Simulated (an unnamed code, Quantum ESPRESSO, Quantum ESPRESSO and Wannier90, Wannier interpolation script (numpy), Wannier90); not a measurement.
**1T MoI2 monolayer: intrinsic Hall effects**

How large a transverse current does the Berry curvature of 1T MoI2 monolayer drive, and how does it follow the filling?

Program: Quantum ESPRESSO and Wannier90. Level of theory: PBE, plane waves, spinors with spin–orbit coupling; Wannier interpolation. Results are calculated unless marked as measured.

Report form: the programs' logs are mostly left out.

**1. Starting point**

The cell holds 3 atoms: 1 Mo and 2 I. Cell: a = 4.020 Å, b = 4.020 Å, c = 16.380 Å, α = 90.0°, β = 90.0°, γ = 120.0°. own sheet built from covalent radii, 13 A of vacuum; start for a relaxation. Vacuum lies along c.

 

**2. Coarse relaxation**

The built sheet is only a guess, so atoms and in-plane cell are relaxed first, cheaply: no spin–orbit coupling and a coarse mesh. The height of the cell is held.

Input file input.yaml:

```yaml
crystal:
  lattice:
    - [4.01996, 0.0, 0.0]
    - [-2.00998, 3.481387, 0.0]
    - [0.0, 0.0, 16.38]
  atoms:
    - { symbol: Mo, position: [0.0, 0.0, 0.5], spin: 2.0 }
    - { symbol: I, position: [0.33333333, 0.66666667, 0.60321334] }
    - { symbol: I, position: [0.66666667, 0.33333333, 0.39678666] }
magnetization:
  spin_polarized: true
kpoints:
  mp_grid: { grid: [5, 5, 1] }
scf:
  occupations: { method: fermi_dirac, width: 0.05 }
  max_iter: 100
  lower_state_search: "off"
hamiltonian:
  xc: pbe
  pseudopotentials: { kind: paw, paw: { folder: soft_1 } }
relax:
  adjacent_minimum: "off"
  f_tol: 0.05
  max_steps: 40
  cell: { fix: [c, alpha, beta] }
```

The run is started by

```console
> dft run input.yaml --threads 4 --pin off --max-ram 10240MiB --backend cpu --events-out ev --progress --plain --runs-dir out
```

Wall time 6.2 s (4 threads of Arm Neoverse V2, shared host); peak memory 0.51 GiB.

Relaxation path:

```
step  energy less that of the first step (eV)  largest force component (eV/Å)  pressure (GPa)  volume (Å³)
   1                                   0.0000                          0.5899           -1.07       229.24
   2                                   0.0171                          0.7785            1.27       230.08
   3                                  -0.0560                          0.0732           -0.14       229.11
   4                                  -0.0568                          0.0078            0.01       228.85
  5*                                  -0.0568                          0.0078            0.01       228.85
```

Relaxation steps marked * repeat the geometry before them on a plane-wave basis chosen anew for their cell, so energy and pressure can jump there. Relaxation step 2 was tried and not accepted.

Forces are held to the 12 operations that the run works with; a distortion that breaks them can't arise in this run.

```
cell as run  before  after  change
      a (Å)   4.020  4.017  -0.1 %
      b (Å)   4.020  4.017  -0.1 %
```

The atoms that moved most (Å, along periodic axes as changes of fractional coordinates times the final cell, across vacuum about the mean position):

```
atom     dx     dy      dz  length
  I3  0.000  0.000   0.093   0.093
  I2  0.000  0.000  -0.093   0.093
```

Final coordinates:

```
Mo I
1.0
     4.01653    0.00000    0.00000
    -2.00827    3.47842    0.00000
     0.00000    0.00000   16.38000
Mo I
1 2
Direct
  0.00000 0.00000 0.50000
  0.33333 0.66667 0.59757
  0.66667 0.33333 0.40243
```

**3. Relaxation**

A finer mesh and a tighter force limit finish the relaxation; a new start also renews the basis for the changed cell.

input.yaml, the sections that differ from step 2:

```yaml
crystal:
  lattice:
    - [4.0165337712, 0.0, 0.0]
    - [-2.0082668856, 3.478420281, 0.0]
    - [0.0, 0.0, 16.38]
  atoms:
    - { symbol: Mo, position: [0.0, 0.0, 0.5], spin: 2.0 }
    - { symbol: I, position: [0.3333333333, 0.6666666667, 0.5975651006] }
    - { symbol: I, position: [0.6666666667, 0.3333333333, 0.4024348994] }
kpoints:
  mp_grid: { grid: [7, 7, 1] }
relax:
  adjacent_minimum: "off"
  f_tol: 0.01
  max_steps: 60
  cell: { fix: [c, alpha, beta] }
# magnetization, scf, hamiltonian: as in step 2
```

The job ended after 6.5 s (4 threads; peak memory 0.53 GiB; 24 s of CPU time).

Relaxation path:

```
step  energy less that of the first step (eV)  largest force component (eV/Å)  pressure (GPa)  volume (Å³)
   1                                   0.0000                          0.0378            0.03       228.85
   2                                   0.0001                          0.0562           -0.11       228.01
   3                                  -0.0004                          0.0011           -0.01       228.23
  4*                                  -0.0004                          0.0011           -0.01       228.23
```

Relaxation steps marked * repeat the geometry before them on a plane-wave basis chosen anew for their cell, so energy and pressure can jump there. Relaxation step 2 was tried and not accepted.

Forces are held to the 12 operations that the run works with; a distortion that breaks them can't arise in this run.

```
cell as run  before  after  change
      a (Å)   4.017  4.011  -0.1 %
      b (Å)   4.017  4.011  -0.1 %
```

Final coordinates:

```xyz
3
Lattice="4.0111 0.0000 0.0000 -2.0055 3.4737 0.0000 0.0000 0.0000 16.3800" Properties=species:S:1:pos:R:3
Mo    0.0000    0.0000    8.1900
I     0.0000    2.3158    9.7966
I     2.0055    1.1579    6.5834
```

The relaxations use PAW potentials, the runs below norm-conserving ones.

**4. The state with spin–orbit coupling**

Without spin–orbit coupling the anomalous Hall conductivity of a collinear magnet vanishes, so the run uses two-component states. It also sets the energy scale for the windows of the Wannier step. With the coupling on, the direction of the moments lowers the symmetry and decides which components may be finite.

Starting order: parallel moments, majority spin along (0.00, 0.00, 1.00).

Input file scf.in:

```
&control
  calculation = 'scf', prefix = 'w', outdir = './tmp', pseudo_dir = './pseudo'
/
&system
  ibrav = 0, nat = 3, ntyp = 2
  ecutwfc = 68
  occupations = 'smearing', smearing = 'fd', degauss = 0.003675
  nbnd = 39
  noncolin = .true., lspinorb = .true.
  starting_magnetization(1) = 0.214, angle1(1) = 0.0000, angle2(1) = 0.0000
/
&electrons
  conv_thr = 1e-09, mixing_beta = 0.4, mixing_mode = 'plain', electron_maxstep = 100
/
CELL_PARAMETERS angstrom
 4.01107264 0.00000000 -0.00000000
 -2.00553632 3.47369080 0.00000000
 -0.00000000 0.00000000 16.38000000
ATOMIC_SPECIES
 Mo 1.0 Mo.upf
 I 1.0 I.upf
ATOMIC_POSITIONS crystal
 Mo 0.00000000 -0.00000000 0.50000000
 I 0.33333333 0.66666667 0.59808180
 I 0.66666667 0.33333333 0.40191820
K_POINTS automatic
 6 6 1 0 0 0
```

The run is started by

```console
> OMP_NUM_THREADS=1 mpirun -n 4 pw.x -nk 4 -in scf.in > scf.out
```

This step gave:

```yaml
fermi_energy: 1.423 eV
magnetization: 0, 0, 1.99 μB
absolute_magnetization: 2.07 μB
```

Spin moment in the sphere by atom:

```
atom  x (μB)  y (μB)  z (μB)  size
 Mo1    0.00    0.00    1.60  1.60
  I2    0.00    0.00    0.01  0.01
  I3    0.00    0.00    0.01  0.01
```

The run ends ferromagnetic, in the typed pattern.

**5. States along a path**

A path that lies mostly off the mesh serves as the test of the interpolation.

Input file bands.in:

```
&control
  calculation = 'bands', prefix = 'w', outdir = './tmp', pseudo_dir = './pseudo', verbosity = 'low'
/
&system
  ibrav = 0, nat = 3, ntyp = 2
  ecutwfc = 68
  occupations = 'smearing', smearing = 'fd', degauss = 0.003675
  nbnd = 39
  noncolin = .true., lspinorb = .true.
  starting_magnetization(1) = 0.214, angle1(1) = 0.0000, angle2(1) = 0.0000
/
&electrons
  conv_thr = 1e-09, mixing_beta = 0.4, mixing_mode = 'plain', electron_maxstep = 100, diago_full_acc = .true.
/
CELL_PARAMETERS angstrom
 4.01107264 0.00000000 -0.00000000
 -2.00553632 3.47369080 0.00000000
 -0.00000000 0.00000000 16.38000000
ATOMIC_SPECIES
 Mo 1.0 Mo.upf
 I 1.0 I.upf
ATOMIC_POSITIONS crystal
 Mo 0.00000000 -0.00000000 0.50000000
 I 0.33333333 0.66666667 0.59808180
 I 0.66666667 0.33333333 0.40191820
K_POINTS crystal_b
4
 0.00000000 0.00000000 0.00000000 10
 0.50000000 0.00000000 -0.00000000 10
 0.33333333 0.33333333 0.00000000 10
 0.00000000 0.00000000 0.00000000 10
```

The run is started by

```console
> OMP_NUM_THREADS=1 mpirun -n 4 pw.x -nk 4 -in bands.in > bands.out
```

Hardware: 4 MPI ranks.

**6. States on the Wannier mesh**

This interface needs every point of a uniform mesh, without symmetry, and many empty states for the outer window.

Input file nscf.in:

```
&control
  calculation = 'nscf', prefix = 'w', outdir = './tmp', pseudo_dir = './pseudo', verbosity = 'low'
/
&system
  ibrav = 0, nat = 3, ntyp = 2
  ecutwfc = 68
  occupations = 'smearing', smearing = 'fd', degauss = 0.003675
  nbnd = 102
  noncolin = .true., lspinorb = .true.
  starting_magnetization(1) = 0.214, angle1(1) = 0.0000, angle2(1) = 0.0000
  nosym = .true., noinv = .true.
/
&electrons
  conv_thr = 1e-09, mixing_beta = 0.4, mixing_mode = 'plain', electron_maxstep = 100, diago_full_acc = .true.
/
CELL_PARAMETERS angstrom
 4.01107264 0.00000000 -0.00000000
 -2.00553632 3.47369080 0.00000000
 -0.00000000 0.00000000 16.38000000
ATOMIC_SPECIES
 Mo 1.0 Mo.upf
 I 1.0 I.upf
ATOMIC_POSITIONS crystal
 Mo 0.00000000 -0.00000000 0.50000000
 I 0.33333333 0.66666667 0.59808180
 I 0.66666667 0.33333333 0.40191820
K_POINTS crystal
16
 0.0000000000 0.0000000000 0.0000000000 0.06250000
 0.0000000000 0.2500000000 0.0000000000 0.06250000
 0.0000000000 0.5000000000 0.0000000000 0.06250000
 ... (the rest of the uniform mesh)
```

The run is started by

```console
> OMP_NUM_THREADS=1 mpirun -n 4 pw.x -nk 4 -in nscf.in > nscf.out
```

**7. Overlaps, projections and spin matrices**

Overlaps between neighbouring points give spreads and the position operator; the spin matrices serve the spin current.

Input file pw2wan.in:

```
&inputpp
  outdir = './tmp', prefix = 'w', seedname = 'w'
  write_mmn = .true., write_amn = .true., write_spn = .true., spn_formatted = .true.
/
```

The run is started by

```console
> OMP_NUM_THREADS=1 mpirun -n 4 pw2wannier90.x -in pw2wan.in > pw2wannier90.out
```

**8. Wannier90**

The subspace is chosen for smoothness across the zone with the frozen states kept; with no localisation steps the functions are the projections of the trial orbitals on that subspace.

Input file w.win:

```
num_wann = 28
num_bands = 94
exclude_bands = 1-8
dis_win_max = 17.13
dis_froz_max = 3.81
dis_num_iter = 40
dis_conv_tol = 1e-7
dis_mix_ratio = 0.8
num_iter = 0
conv_tol = 1e-6
conv_window = 4
num_print_cycles = 50
guiding_centres = true
spinors = true
spn_formatted = true
write_u_matrices = true
begin projections
f=0.000000,-0.000000,0.500000:s;d
f=0.333333,0.666667,0.598082:s;p
f=0.666667,0.333333,0.401918:s;p
end projections
begin unit_cell_cart
ang
 4.01107264 0.00000000 -0.00000000
 -2.00553632 3.47369080 0.00000000
 -0.00000000 0.00000000 16.38000000
end unit_cell_cart
begin atoms_frac
Mo 0.00000000 -0.00000000 0.50000000
I 0.33333333 0.66666667 0.59808180
I 0.66666667 0.33333333 0.40191820
end atoms_frac
mp_grid = 4 4 1
begin kpoints
 0.0000000000 0.0000000000 0.0000000000
 0.0000000000 0.2500000000 0.0000000000
 0.0000000000 0.5000000000 0.0000000000
 ... (the rest of the uniform mesh)
end kpoints
```

The run is started by

```console
> OMP_NUM_THREADS=1 mpirun -n 4 wannier90.x w > wannier90.out
```

Wannier90's subspace iteration was stopped at its cap, which is common practice; the check of the interpolation is the first test of the model.

Numbers from this step:

```
gauge-invariant spread : 41.54 Å²
diagonal spread        : 0.03135 Å²
off-diagonal spread    : 11.98 Å²
total spread           : 53.55 Å²
```

**9. Check of the interpolation**

Before any sum the model is held against the path.

Input file w.win:

```
(the same file with)
geninterp = true
```

The run is started by

```console
> OMP_NUM_THREADS=1 postw90.x w > geninterp.out
```

Hardware: 1 MPI rank.

Wannier model against the run's bands. The electronic bands at the labelled points (eV, zero at the Fermi level; # counts the bands kept):

```
  point    #13    #14    #15    #16    #17   #18   #19   #20
      Γ  -1.62  -1.61  -1.15  -0.39  -0.38  0.02  1.07  1.42
halfway  -1.71  -0.93  -0.68  -0.54   0.44  0.65  0.66  1.09
      M  -1.92  -0.93  -0.89  -0.66   0.70  0.92  1.32  1.63
halfway  -1.44  -0.88  -0.75  -0.29   0.66  0.78  0.98  1.47
      K  -1.26  -0.86  -0.72   0.23   0.53  0.67  1.04  1.09
halfway  -1.42  -1.02  -0.58  -0.12   0.11  0.72  0.85  1.01
      Γ  -1.62  -1.61  -1.15  -0.39  -0.38  0.02  1.07  1.42
```

The same for DFT:

```
point    #13    #14    #15    #16    #17   #18   #19   #20
    Γ  -1.62  -1.61  -1.15  -0.39  -0.38  0.02  1.07  1.42
    M  -1.92  -0.93  -0.89  -0.66   0.70  0.92  1.32  1.63
    K  -1.24  -0.84  -0.70   0.22   0.55  0.69  0.98  1.02
    Γ  -1.62  -1.61  -1.15  -0.39  -0.38  0.02  1.07  1.42
```

Numbers from this step:

* miss along the path near the Fermi energy, r.m.s.: 0.0271 eV
* miss along the path near the Fermi energy, largest: 0.11 eV

**10. Hall conductivity by postw90**

postw90 sums the same curvature point by point at zero temperature, here on a coarse mesh as a check of size and sign.

Input file w.win:

```
(the same file with)
berry = true
berry_task = ahc
berry_kmesh = 44 44 1
fermi_energy_min = 0.4235
fermi_energy_max = 2.4235
fermi_energy_step = 0.1
```

The run is started by

```console
> OMP_NUM_THREADS=1 mpirun -n 4 postw90.x w > ahc.out
```

T = 0 K, mesh [44, 44, 1]. Table of anomalous Hall conductivity, xy by shift of the Fermi energy, zero at the Fermi energy typed for the model:

```
shift of the Fermi energy (eV)  anomalous Hall conductivity, xy (e²/h)
                        -1.000                                  -0.008
                        -0.900                                   0.458
                        -0.800                                    1.71
                        -0.700                                   0.072
                        -0.600                                   0.204
                        -0.500                                   0.103
                        -0.400                                   0.033
                        -0.300                                   0.301
                        -0.200                                    1.35
                        -0.100                                   0.054
                         0.000                                  -0.108
                         0.100                                  -0.111
                         0.200                                  -0.017
                         0.300                                   0.026
                         0.400                                  -0.066
                         0.500                                  -0.222
                         0.600                                  -0.057
                         0.700                                   -1.31
                         0.800                                  -0.272
                         0.900                                   0.066
                         1.000                                  -0.541
```

The scan is centred on the Fermi energy typed for the model. At zero temperature and on this coarse mesh it is a rough check: at zero shift it gives -0.108 against -0.109 from the script's dense sum.

[end of part 1 of 2]

[Logs and program files are shortened in this print: banners, set-up blocks, solver, clock and traceback lines can be left out without a mark of their own.]

[Logs are printed without paths, hosts, clocks, repeated set-up lines and the standing remarks that a program may print on its own settings, such as how far it seeks lower states.]

[Hosts, paths, dates, database ids (printed as entryN), source tags and the programs' standing remarks are cut or masked in the printed files.]

[Where a cell is said to come from a database of computed structures, the database is the Materials Project.]

[Lattice constants of own cells that a recipe calls measured were typed without a cited source.]

[This study's Quantum ESPRESSO runs used version 7.5.]
